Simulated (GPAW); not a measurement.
# honeycomb AsN monolayer: dipole along the normal against field, fitted and tested on a withheld row

System: honeycomb AsN monolayer, 1 N and 1 As in the cell. Cell as run: a = 2.933, b = 2.933, c = 14.973 Å, angles 90.0, 90.0, 120.0°, 2 atoms. From the study “honeycomb AsN monolayer in an electric field”.

Method: GPAW, PAW setups; layer in a repeated cell with vacuum, relaxation of atoms and in-plane cell; induced dipole against applied field (GPAW 26.7.0). Settings shared by all rows: cutoff 500 eV. The levels nearest the Fermi level on the mesh lie 2.07 eV apart, so the slab is gapped there: the smearing puts the Fermi level inside the gap, and from either face the ionisation energy is the work function plus 1.1 eV. Both are Kohn-Sham levels on the mesh, and semilocal gaps are too small, so the affinity tends to come out too large and the ionisation energy too small. The relaxation of atoms and cell ran in a fully periodic cell without the dipole layer, so the atoms of this polar layer felt a small spurious field. The layer's cell and atoms come from the relaxation; spin-orbit coupling and temperature are left out.

The table, with one value held back:

| field (V/Å) | dipole along the normal (e·Å) |
| --- | --- |
| -0.2 | 0.05025 |
| -0.1 | 0.06328 |
| -0.05 | 0.06978 |
| 0 | 0.07602 |
| 0.05 | 0.08274 |
| 0.1 | 0.08921 |
| 0.2 | 0.10210 |
| 0.3 | ? |

**Question.** Choose a law, fit it, and give the withheld dipole along the normal (field = 0.3 V/Å).

**Law.** In a weak field the induced dipole is proportional to the field, so the points should lie on a straight line whose intercept is the permanent dipole. In symbols, p = c0 + c1 F, with dipole along the normal in e·Å.

**Fit.** Least squares on 7 rows: the means are -3.9651e-18 for F and 0.0761971 for the value; the sums about the means are Sxx = 0.105 and Sxy = 0.013611. So c1 = Sxy/Sxx = 0.129629 and c0 = 0.0761971 − c1 × (-3.9651e-18) = 0.0761971.

```csv
field (V/Å),computed,fit,computed − fit
-0.2,0.05025,0.050271,-0.000021
-0.1,0.06328,0.063234,0.000046
-0.05,0.06978,0.069716,0.000064
0,0.07602,0.076197,-0.000177
0.05,0.08274,0.082679,0.000061
0.1,0.08921,0.089160,0.000050
0.2,0.10210,0.102123,-0.000023
```

The slope, 0.13 e Å²/V, is the response of the cell; times 14.40 eV Å it is a polarisability volume α of 1.87 Å³. Over the cell's area of 7.449 Å², 4πα/A = 3.15 Å, which in a slab model is d (1 − 1/ε).

**Prediction.** At field = 0.3 V/Å the law predicts 0.115086 e·Å. The computed value is 0.11497 e·Å, 0.000116 below the prediction (0.1 % of it). The row lies beyond the fitted rows, so this is an extrapolation. The miss is 1.4 times the rms residual of the fit, 0.000080.

Wall times in the study that this comes from, which may hold more runs than are used here (GPAW, whole script, PBE, AsN, 2 atoms, k-mesh 12×12, cutoff 500 eV): 8 runs, 7.1 to 23 s each, on 1 thread of Arm Neoverse V1, shared host.

[Logs are printed without paths, hosts, clocks, repeated set-up lines and the standing remarks that a program may print on its own settings, such as how far it seeks lower states.]

[Hosts, paths, dates, database ids (printed as entryN), source tags and the programs' standing remarks are cut or masked in the printed files.]
